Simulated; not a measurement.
# Br on Ni(100): change of the work function, part 3 of 4

Wanted: Δφ(θ) for Br/Ni(100), starting from the hollow site.

Plane-wave DFT, PBE, built-in PAW.

So far, work function, upper face (eV): step 2 (the clean slab) 4.88; step 3 (37 atoms, coverage 0.111 ML, cell 3x3) 4.66.

### 4. Adsorbate added, k-mesh 6×6×1, coverage 0.25 ML

System of this step: Br/Ni(100). The cell holds 17 atoms: 16 Ni and 1 Br. Cell: a = 4.978 Å, b = 4.978 Å, c = 25.030 Å, α = 90.0°, β = 90.0°, γ = 90.0°. Vacuum lies along c.

Another coverage, to see how the dipoles act on each other as their distance changes.

Input file input.yaml:

```yaml
crystal:
  lattice:
    - [4.9780317396, 0.0, 0.0]
    - [0.0, 4.9780317396, 0.0]
    - [0.0, 0.0, 25.0296601346]
  atoms:
    - { symbol: Ni, position: [0.25, 0.25, 0.3595734002], spin: 0.76 }
    - { symbol: Ni, position: [0.0, 0.0, 0.4298899762], spin: 0.69 }
    - { symbol: Ni, position: [0.25, 0.25, 0.5010914611], spin: 0.7 }
    - { symbol: Ni, position: [0.0, 0.0, 0.5687500961], spin: 0.76 }
    - { symbol: Ni, position: [0.25, 0.75, 0.3595734002], spin: 0.76 }
    - { symbol: Ni, position: [0.0, 0.5, 0.4298899762], spin: 0.69 }
    - { symbol: Ni, position: [0.25, 0.75, 0.5010914611], spin: 0.7 }
    - { symbol: Ni, position: [0.0, 0.5, 0.5687500961], spin: 0.76 }
    - { symbol: Ni, position: [0.75, 0.25, 0.3595734002], spin: 0.76 }
    - { symbol: Ni, position: [0.5, 0.0, 0.4298899762], spin: 0.69 }
    - { symbol: Ni, position: [0.75, 0.25, 0.5010914611], spin: 0.7 }
    - { symbol: Ni, position: [0.5, 0.0, 0.5687500961], spin: 0.76 }
    - { symbol: Ni, position: [0.75, 0.75, 0.3595734002], spin: 0.76 }
    - { symbol: Ni, position: [0.5, 0.5, 0.4298899762], spin: 0.69 }
    - { symbol: Ni, position: [0.75, 0.75, 0.5010914611], spin: 0.7 }
    - { symbol: Ni, position: [0.5, 0.5, 0.5687500961], spin: 0.76 }
    - { symbol: Br, position: [0.25, 0.25, 0.6404265998] }
magnetization:
  spin_polarized: true
kpoints:
  mp_grid: { grid: [6, 6, 1] }
hamiltonian:
  xc: pbe
scf:
  occupations: { method: fermi_dirac, width: 0.1 }
  convergence: { dr2_threshold: 1.0e-08 }
efield:
  axis: 3
  dipole_correction: true
  ramp_position: 0.97
  ramp_width: 0.06
relax:
  f_tol: 0.02
  max_steps: 60
  constraints: [{ sites: [0, 1, 4, 5, 8, 9, 12, 13] }]
output:
  dos: { projected: true, e_range: [-8, 4] }
  write_potential: true
  write_density: true
  volumetric_format: npy
  elf: true
```

Command:

```sh
> dft run input.yaml --threads 4 --pin off --max-ram 16384MiB --backend cpu --events-out ev --progress --plain --runs-dir out
```

Numbers of over 12 decimals in the logs are rounded to 6 here.

What it wrote:

```text
[...]
Crystal: 17 atoms, lattice volume = 620.255 Å³
Basis set: ecut = 420 eV, 12183 PW (Γ), exchange–correlation on 72×72×360 points (8 copies of the dense FFT grid, shifted against one another)
Bands: 184, of which v1, the nominal top of the filled ones, is band 148 counted from 1 (147 counted from 0)
Symmetry: 8 space group operations
k-points: 10 of 36
[...]
Starting moments: Σ|m| = 11.64 μB on 16 of 17 sites
[...]
SCF iter   1: F=—  HF=-96198.028101 eV  |F-HF|=—  |Δ(HF+E_count)|=         —  Δρ=2.16e-2 (↑1.34e-2 ↓2.16e-2)  dr2=2.36e1  dr2_m=7.91e-1  M=12.051 μB ∫|m|=12.627 μB  β_m=1.00  ethr=3.10e-3  p=-0.000 e·Å  D=-1.91e-6 V/Å  ΔV_dip=0.00 eV  dr2_dipole=1.21e0  V_vac-E_F(+/−)=7.00/7.00 eV  ⟨swp⟩=12.0  Hψ=20962  notcnv=0  defer=196
[...]
SCF iter  17: F=-96214.232831 eV  HF=-96214.232831 eV  |F-HF|=3.89e-9  |Δ(HF+E_count)|=   1.35e-9  Δρ=5.49e-7 (↑4.11e-7 ↓5.49e-7)  dr2=3.06e-9  dr2_m=1.31e-10  M=10.759 μB ∫|m|=12.248 μB  ethr=3.39e-12  p=0.052 e·Å  D=1.52e-2 V/Å  ΔV_dip=-0.38 eV  dr2_dipole=7.10e-11  V_vac-E_F(+/−)=4.52/4.90 eV  ⟨swp⟩=16.0  Hψ=31081  notcnv=0
SCF 1 converged in 17 iterations: F = -96214.232831 eV  dr2 = 3.06e-9
[...]
relax step   1: F+E_penalty+E_count = -96214.23283057 eV  Δ(F+E_penalty+E_count) = +0.000e0 eV  max|allowed force component| = 5.242e-1 eV/Å  Δτ_max = 0.0000 Å  (17 SCF iters, accepted)
[...]
SCF iter  11: F=-96214.252825 eV  HF=-96214.252825 eV  |F-HF|=3.16e-9  |Δ(HF+E_count)|=   6.69e-9  Δρ=5.58e-7 (↑3.14e-7 ↓5.58e-7)  dr2=2.85e-9  dr2_m=2.85e-10  M=10.744 μB ∫|m|=12.234 μB  ethr=1.17e-12  p=0.055 e·Å  D=1.60e-2 V/Å  ΔV_dip=-0.40 eV  dr2_dipole=4.49e-11  V_vac-E_F(+/−)=4.50/4.90 eV  ⟨swp⟩=10.6  Hψ=27006  notcnv=0
SCF 2 converged in 11 iterations: F = -96214.252825 eV  dr2 = 2.85e-9
[...]
relax step   2: F+E_penalty+E_count = -96214.25282457 eV  Δ(F+E_penalty+E_count) = -1.999e-2 eV  max|allowed force component| = 3.562e-1 eV/Å  Δτ_max = 0.0105 Å  (11 SCF iters, accepted)
SCF iter   1: F=—  HF=-96214.277443 eV  |F-HF|=—  |Δ(HF+E_count)|=         —  Δρ=1.34e-3 (↑9.27e-4 ↓1.34e-3)  dr2=2.95e-2  dr2_m=2.41e-3  M=10.706 μB ∫|m|=12.196 μB  β_m=1.00  ethr=1.03e-4  p=0.055 e·Å  D=1.60e-2 V/Å  ΔV_dip=-0.40 eV  dr2_dipole=9.01e-5  V_vac-E_F(+/−)=4.49/4.90 eV  ⟨swp⟩=3.5  Hψ=8283  notcnv=0  defer=367
[...]
SCF iter  13: F=-96214.270915 eV  HF=-96214.270915 eV  |F-HF|=2.11e-9  |Δ(HF+E_count)|=   2.69e-9  Δρ=3.35e-7 (↑7.48e-8 ↓3.35e-7)  dr2=8.06e-10  dr2_m=1.30e-10  M=10.706 μB ∫|m|=12.194 μB  ethr=1.66e-12  p=0.060 e·Å  D=1.76e-2 V/Å  ΔV_dip=-0.44 eV  dr2_dipole=3.30e-11  V_vac-E_F(+/−)=4.46/4.90 eV  ⟨swp⟩=11.9  Hψ=24317  notcnv=0
SCF 3 converged in 13 iterations: F = -96214.270915 eV  dr2 = 8.06e-10
relax step   3: F+E_penalty+E_count = -96214.27091523 eV  Δ(F+E_penalty+E_count) = -1.809e-2 eV  max|allowed force component| = 1.648e-2 eV/Å  Δτ_max = 0.0280 Å  (13 SCF iters, accepted)
[...]
SCF converged after 13 iterations
Magnetization: 10.7056 μB (152.8528 up, 142.1472 down)
Absolute magnetization: 12.2048 μB (∫|ρ↑−ρ↓|, with the PAW one-centre terms)
[...]
Per-site moments (μB) at R_I (Å): [(0.773113, 1.026719), (0.691271, 1.023015), (0.712837, 1.023015), (0.669452, 0.999661), (0.752007, 1.026719), (0.691271, 1.023015), (0.739080, 1.017967), (0.669452, 0.999661), (0.752007, 1.026719), (0.691271, 1.023015), (0.739080, 1.017967), (0.669452, 0.999661), (0.770251, 1.026719), (0.691271, 1.023015), (0.597918, 0.999661), (0.669452, 0.999661), (0.054943, 1.024276)]
Free energy (F): -96214.270915 eV
[...]
Internal energy: -96213.328256 eV  (E = F + TS)
E sigma→0 (E₀):  -96213.799585 eV
Entropy (-TS):   -0.942660 eV (-55.451 meV/atom)
Fermi energy:    2.237632 eV
Dipole field:    D = 0.017632 V/Å  (p = 0.060439 e·Å, saw-weighted, corrected)
Work function:   Φ+ = 4.4557 eV   Φ− = 4.8970 eV
[...]
--- Forces (eV/Å), atoms counted from 1 ---
  atom   1  Ni    -0.00000000     0.00000000     0.30457504
  atom   2  Ni    -0.03599637    -0.03599637    -0.32893485
  atom   3  Ni    -0.00000000     0.00000000    -0.01648396
  atom   4  Ni    -0.00383699    -0.00383699     0.01167107
  atom   5  Ni     0.00000000     0.00000000     0.33577251
  atom   6  Ni    -0.03599637     0.03599637    -0.32893485
  atom   7  Ni     0.00000000     0.00000000    -0.00484911
  atom   8  Ni    -0.00383699     0.00383699     0.01167107
  atom   9  Ni     0.00000000     0.00000000     0.33577251
  atom  10  Ni     0.03599637    -0.03599637    -0.32893485
  atom  11  Ni     0.00000000     0.00000000    -0.00484911
  atom  12  Ni     0.00383699    -0.00383699     0.01167107
  atom  13  Ni     0.00000000     0.00000000     0.32087941
  atom  14  Ni     0.03599637     0.03599637    -0.32893485
  atom  15  Ni     0.00000000     0.00000000    -0.00612815
  atom  16  Ni     0.00383699     0.00383699     0.01167107
  atom  17  Br     0.00000000     0.00000000     0.00435918
  max |Σ_I F_I| component: 6.82e-6 eV/Å
--- Band table (eV; the first three rows and the last of 20) ---
  k-point 0 ↑: bands = [... 144 lower, 1.6711, 1.6711, 1.6786, 1.7398, 1.7954, 1.9889, 2.0458, 2.4414, ... 32 higher]
  k-point 1 ↑: bands = [... 144 lower, 1.6205, 1.6438, 1.6469, 1.6936, 1.7265, 1.8598, 1.9012, 1.9258, ... 32 higher]
  k-point 2 ↑: bands = [... 144 lower, 1.5710, 1.5950, 1.6159, 1.6330, 1.6748, 1.7022, 1.7198, 1.7839, ... 32 higher]
  k-point 9 ↓: bands = [... 144 lower, 2.0407, 2.1542, 2.1542, 2.4073, 2.4843, 2.5070, 2.5070, 2.5122, ... 32 higher]
--- Relaxed structure (3 steps of the walk, 3 accepted, 0 SCFs on fresh bases) ---
  F+E_penalty+E_count = -96214.27091523 eV   max|allowed force component| = 1.648e-2 eV/Å
  atoms:
    - { symbol: Ni, position: [0.250000, 0.250000, 0.3595734002] }
    - { symbol: Ni, position: [0.0, 0.0, 0.4298899762] }
    - { symbol: Ni, position: [0.250000, 0.250000, 0.499698] }
    - { symbol: Ni, position: [-0.00254054, -0.00254054, 0.569630] }
    - { symbol: Ni, position: [0.250000, 0.75, 0.3595734002] }
    - { symbol: Ni, position: [0.0, 0.500000, 0.4298899762] }
    - { symbol: Ni, position: [0.250000, 0.75, 0.500521] }
    - { symbol: Ni, position: [-0.00254054, 0.502541, 0.569630] }
    - { symbol: Ni, position: [0.75, 0.250000, 0.3595734002] }
    - { symbol: Ni, position: [0.500000, 0.0, 0.4298899762] }
    - { symbol: Ni, position: [0.75, 0.250000, 0.500521] }
    - { symbol: Ni, position: [0.502541, -0.00254054, 0.569630] }
    - { symbol: Ni, position: [0.75, 0.75, 0.3595734002] }
    - { symbol: Ni, position: [0.500000, 0.500000, 0.4298899762] }
    - { symbol: Ni, position: [0.75, 0.75, 0.502324] }
    - { symbol: Ni, position: [0.502541, 0.502541, 0.569630] }
    - { symbol: Br, position: [0.250000, 0.250000, 0.638886] }
```

Elapsed: 6.7 min, on 4 threads of Arm Neoverse V1, shared host; peak memory 3.7 GiB.

The steps of the relaxation:

```tsv
step	energy less that of the first step (eV)	largest force component (eV/Å)
1	0.0000	0.5242
2	-0.0200	0.3562
3	-0.0381	0.0165
```

Forces are held to the 8 operations that the run works with; a distortion that breaks them can't arise in this run.

The atoms that moved most (Å):

```tsv
atom	dx	dy	dz	length
Br17	0.000	0.000	-0.039	0.039
Ni3	0.000	0.000	-0.035	0.035
Ni15	0.000	0.000	0.031	0.031
Ni4	-0.013	-0.013	0.022	0.028
Ni12	0.013	-0.013	0.022	0.028
Ni8	-0.013	0.013	0.022	0.028
Ni16	0.013	0.013	0.022	0.028
Ni11	0.000	0.000	-0.014	0.014
```

The relaxed structure:

```xyz
17
Lattice="4.9780 0.0000 0.0000 0.0000 4.9780 0.0000 0.0000 0.0000 25.0297" Properties=species:S:1:pos:R:3
Ni    1.2445    1.2445    9.0000
Ni    0.0000    0.0000   10.7600
Ni    1.2445    1.2445   12.5073
Ni   -0.0126   -0.0126   14.2576
Ni    1.2445    3.7335    9.0000
Ni    0.0000    2.4890   10.7600
Ni    1.2445    3.7335   12.5279
Ni   -0.0126    2.5017   14.2576
Ni    3.7335    1.2445    9.0000
Ni    2.4890    0.0000   10.7600
Ni    3.7335    1.2445   12.5279
Ni    2.5017   -0.0126   14.2576
Ni    3.7335    3.7335    9.0000
Ni    2.4890    2.4890   10.7600
Ni    3.7335    3.7335   12.5730
Ni    2.5017    2.5017   14.2576
Br    1.2445    1.2445   15.9911
```

Numbers from this step:

```yaml
energy_at_zero_smearing: -96213.7996 eV
total_moment: 10.71 μB
work_function_upper_face: 4.456 eV
work_function_lower_face: 4.897 eV
dipole_along_the_normal: 0.06044 e·Å
step_between_the_vacuum_levels: -0.4413 eV
```

The density of states has structure finer than the step of the table below, so its rows give means over 0.25 eV, whole bins alone (the curve runs from -8 to 1.98 eV). Peaks (eV: height): total -2.230: 76.5, -2.170: 56.9, -1.650: 60.0, -1.530: 60.9, -1.080: 59.8, -0.930: 63.7, -0.630: 83.6; up -2.230: 62.8, -2.170: 39.2, -1.650: 40.6, -1.380: 30.7, -1.140: 34.7, -0.750: 38.0, -0.630: 61.9; down -1.530: 39.5, -1.470: 31.8, -0.930: 36.7, -0.720: 31.4, -0.180: 34.7, -0.060: 34.3, 0.270: 37.2.

Density of states against energy, zero at the Fermi level; means over each step; values in states/eV a cell:

```tsv
energy (eV)	total	up	down
-7.75	1.12	0.565	0.554
-7.50	1.10	0.551	0.547
-7.25	1.18	0.592	0.587
-7.00	1.42	0.715	0.705
-6.75	2.95	1.50	1.45
-6.50	3.40	1.73	1.67
-6.25	2.05	1.03	1.02
-6.00	3.68	1.96	1.72
-5.75	4.86	2.59	2.27
-5.50	6.11	3.29	2.82
-5.25	7.37	4.88	2.49
-5.00	8.70	4.16	4.54
-4.75	7.25	3.71	3.54
-4.50	9.22	6.29	2.93
-4.25	11.6	7.36	4.20
-4.00	16.1	9.74	6.39
-3.75	23.9	17.6	6.25
-3.50	22.8	15.1	7.70
-3.25	29.3	12.2	17.1
-3.00	29.7	15.6	14.1
-2.75	25.3	15.2	10.2
-2.50	32.7	17.5	15.2
-2.25	45.7	31.5	14.2
-2.00	32.9	17.7	15.3
-1.75	41.2	22.8	18.4
-1.50	48.3	21.9	26.4
-1.25	43.9	26.7	17.2
-1.00	52.1	27.7	24.4
-0.75	57.8	34.5	23.4
-0.50	42.8	20.2	22.6
-0.25	28.0	3.22	24.8
0.00	28.9	3.87	25.0
0.25	27.3	2.48	24.8
0.50	8.00	2.34	5.66
0.75	6.59	2.86	3.74
1.00	5.61	2.87	2.75
1.25	6.56	2.96	3.60
1.50	5.40	2.43	2.97
1.75	5.57	2.52	3.06
```

Projected DOS per atom over height of the atomic layer and energy from the Fermi level. Layers: Ni4 Ni4 Ni4 Ni4 Br from below.

Values in states/eV, 22 rows by 5 columns, each cell a mean:
```
0.23 0.29 0.22 0.24 0.13
0.27 0.30 0.26 0.29 0.16
0.33 0.30 0.32 0.34 0.20
1.01 0.98 0.94 0.91 0.27
2.19 1.57 1.64 1.78 0.29
2.90 2.36 2.27 2.89 0.37
4.09 2.80 2.47 3.62 0.26
3.22 2.47 2.53 3.12 0.21
2.59 1.85 1.90 2.42 0.17
2.32 2.59 2.54 2.30 0.20
1.45 1.77 1.78 1.54 0.27
1.17 1.93 2.13 1.33 0.58
0.95 1.76 1.82 0.98 0.73
0.50 1.12 1.08 0.46 0.48
0.31 0.61 0.62 0.23 1.10
0.20 0.27 0.39 0.41 3.38
0.14 0.22 0.22 0.32 1.99
0.08 0.19 0.18 0.21 0.98
0.11 0.17 0.13 0.17 0.58
0.07 0.15 0.15 0.11 0.26
0.02 0.09 0.11 0.04 0.05
0.02 0.10 0.11 0.04 0.04
```
Columns: height of the atomic layer (Å) from 9 to 16.0; rows upwards: energy from the Fermi level (eV) from -7.96 to 1.95.

Projected DOS per atom, spin up over height of the atomic layer and energy from the Fermi level. Layers: Ni4 Ni4 Ni4 Ni4 Br from below.

Values in states/eV, 22 rows by 5 columns, each cell a mean:
```
0.10 0.12 0.09 0.11 0.07
0.12 0.16 0.11 0.12 0.07
0.14 0.12 0.14 0.15 0.09
0.13 0.12 0.11 0.14 0.09
0.20 0.18 0.19 0.19 0.12
1.15 1.16 1.20 1.27 0.28
2.32 1.61 1.41 1.95 0.18
1.74 1.29 1.19 1.68 0.12
1.74 0.83 0.84 1.45 0.10
1.43 1.57 1.67 1.43 0.11
0.98 1.08 1.02 0.92 0.12
0.63 0.80 0.87 0.72 0.22
0.69 1.26 1.36 0.70 0.47
0.29 0.68 0.66 0.29 0.20
0.19 0.42 0.41 0.15 0.44
0.11 0.16 0.23 0.21 1.59
0.07 0.11 0.12 0.18 1.09
0.04 0.10 0.10 0.12 0.55
0.05 0.09 0.06 0.08 0.30
0.04 0.08 0.07 0.06 0.14
0.01 0.05 0.06 0.02 0.03
0.01 0.05 0.06 0.02 0.02
```
Columns: height of the atomic layer (Å) from 9 to 16.0; rows upwards: energy from the Fermi level (eV) from -7.96 to 1.95.

Projected DOS per atom, spin down over height of the atomic layer and energy from the Fermi level. Layers: Ni4 Ni4 Ni4 Ni4 Br from below.

Ten even steps from '0' (0.01 states/eV) to '9' (1.99 states/eV), each cell a mean:
```
00000
00000
00000
44430
96770
86580
85580
75670
45540
45440
23330
25631
12211
02201
00003
00008
00004
00002
00001
00000
00000
00000
```
Columns: height of the atomic layer (Å) from 9 to 16.0; rows upwards: energy from the Fermi level (eV) from -7.96 to 1.95.

Site moment by atom:

```tsv
atom	site moment (μB)
Ni1	0.773
Ni2	0.691
Ni3	0.713
Ni4	0.669
Ni5	0.752
Ni6	0.691
Ni7	0.739
Ni8	0.669
Ni9	0.752
Ni10	0.691
Ni11	0.739
Ni12	0.669
Ni13	0.770
Ni14	0.691
Ni15	0.598
Ni16	0.669
Br17	0.055
```

Spin density in the ca plane at fractional y = 0.250, with atoms of Ni and Br within 0.2 Å of it.

Ten even steps from '0' (0.0 e/Å³) to '9' (2.1 e/Å³), each cell a mean:
```
00000000000000000000000000000000000000000000
00000110000000010000000000000000000000000000
00001750000000383000000000000000000000000000
00001750000000373000000000000000000000000000
00000110000000010000000000000000000000000000
00000000000000000000000000000000000000000000
00000000000000000000000000000000000000000000
00000000000000000000000000000000000000000000
00000320000000231000000000000000000000000000
00001970000000493000000000000000000000000000
00000320000000131000000000000000000000000000
00000000000000000000000000000000000000000000
00000000000000000000000000000000000000000000
```
Columns run along c (16.0 Å, from fractional 0.28 to 0.92 of the cell), rows up along a (5.0 Å). Atoms in or near the plane, at fractional coordinates: Ni at (0.36, 0.25), Ni at (0.50, 0.25), Ni at (0.36, 0.75), Ni at (0.50, 0.75), Br at (0.64, 0.25).

ELF in the ca plane at fractional y = 0.250, with atoms of Ni and Br within 0.2 Å of it. It is the smooth field of the valence electrons, not physical close to the nuclei.

Ten even steps from '0' (0.00) to '9' (0.89), each cell a mean:
```
01222222322232222232222234432100000000000000
01112332222222232223221110000000000000000000
01123653222222464223321100000000000000000000
01123653222222464223321100000000000000000000
01112332222222232223221111000000000000000000
01222222322232222232222234432100000000000000
01222223322233222332223688875210000000000000
01112222222232222232226899997420000000000000
01113442222222343222237733898520000000000000
01124663222222575222147500698631000000000000
01113442222222343222237733898520000000000000
01112222222232222232226899997420000000000000
01222223322233222332223688875210000000000000
```
Columns run along c (16.0 Å, from fractional 0.28 to 0.92 of the cell), rows up along a (5.0 Å). Atoms in or near the plane, at fractional coordinates: Ni at (0.36, 0.25), Ni at (0.50, 0.25), Ni at (0.36, 0.75), Ni at (0.50, 0.75), Br at (0.64, 0.25).

Valence density in the ca plane at fractional y = 0.250, with atoms of Ni and Br within 0.2 Å of it. It is the smooth field of the valence electrons, not physical close to the nuclei.

Ten steps, logarithmic in the rise over the least value, from '0' (0 e/Å³) to '9' (43 e/Å³), each cell a mean:
```
00001111111111111111100000000000000000000000
00013552100011454210000000000000000000000000
00026985100013797310000000000000000000000000
00026984100013797310000000000000000000000000
00013552100011454210000000000000000000000000
00001111111111111111100000000000000000000000
00000111111111111111111111000000000000000000
00002331111111232110011222210000000000000000
00015774100012686210011222210000000000000000
00026995100013898310012211220000000000000000
00015774100012676210011222210000000000000000
00001321111111232110011222210000000000000000
00000111111111111111110111000000000000000000
```
Columns run along c (16.0 Å, from fractional 0.28 to 0.92 of the cell), rows up along a (5.0 Å). Atoms in or near the plane, at fractional coordinates: Ni at (0.36, 0.25), Ni at (0.50, 0.25), Ni at (0.36, 0.75), Ni at (0.50, 0.75), Br at (0.64, 0.25).

The relaxation took 3 steps and lowered the energy by 0.038 eV; the largest force on the free atoms ends at 0.016 eV/Å.

By hand: a sheet of dipoles makes a step −p/(ε₀A) in the electron's potential. With e/ε₀ = 180.95 V·Å, p = 0.06044 e·Å and A = 24.78 Å², that is −180.95 × (0.06044) / 24.78 = -0.441 eV, and the two vacuum levels of the run differ by -0.441 eV.

The covered face has 4.46 eV, -0.43 eV against the clean one; the bare back face has moved by +0.01 eV, a measure of how thin the slab is.

### 5. Adsorbate added, k-mesh 6×6×1, coverage 0.5 ML

System of this step: Br/Ni(100). The cell holds 18 atoms: 16 Ni and 2 Br. Its edges and angles: a = 4.978 Å, b = 4.978 Å, c = 25.030 Å, α = 90.0°, β = 90.0°, γ = 90.0°. Vacuum lies along c.

Another coverage, to see how the dipoles act on each other as their distance changes.

input.yaml, as its differences from that of step 4:

```diff
@@ -23,2 +23,3 @@
     - { symbol: Br, position: [0.25, 0.25, 0.6404265998] }
+    - { symbol: Br, position: [0.75, 0.75, 0.6404265998] }
 magnetization:
```

What it wrote:

```text
[...]
Crystal: 18 atoms, lattice volume = 620.255 Å³
Basis set: ecut = 420 eV, 12183 PW (Γ), exchange–correlation on 72×72×360 points (8 copies of the dense FFT grid, shifted against one another)
Bands: 189, of which v1, the nominal top of the filled ones, is band 151 counted from 1 (150 counted from 0)
[...]
- { symbol: Ni, position: [0.75, 0.75, 0.3595734002] }
    - { symbol: Ni, position: [0.500000, 0.500000, 0.4298899762] }
    - { symbol: Ni, position: [0.75, 0.75, 0.501339] }
    - { symbol: Ni, position: [0.500000, 0.500000, 0.570701] }
    - { symbol: Br, position: [0.250000, 0.250000, 0.641673] }
    - { symbol: Br, position: [0.75, 0.75, 0.641673] }
[key lines of the parts left out:]
SCF converged after 9 iterations
Magnetization: 11.3430 μB (156.6715 up, 145.3285 down)
Free energy (F): -98998.760612 eV
Fermi energy:    2.658366 eV
Dipole field:    D = 0.016126 V/Å  (p = 0.055276 e·Å, saw-weighted, corrected)
Work function:   Φ+ = 4.4996 eV   Φ− = 4.9033 eV
```

It took 8.5 min on 4 threads; peak memory 3.8 GiB.

(Part 3 of 4 ends here.)

[Logs are printed without paths, hosts, clocks, repeated set-up lines and the standing remarks that a program may print on its own settings, such as how far it seeks lower states.]

[Hosts, paths, dates, database ids (printed as entryN), source tags and the programs' standing remarks are cut or masked in the printed files.]

[Maps of the electrostatic potential energy from the program leave out the sawtooth potential of an applied field or a dipole correction, so their vacuum need not be flat; planar profiles and work functions include it.]

[The density of states shown here was stored with 400 of the rows of the run's finer table, so its peaks can read low, often by over a quarter, or be missed, and its means over a window can be off by a tenth or more.]
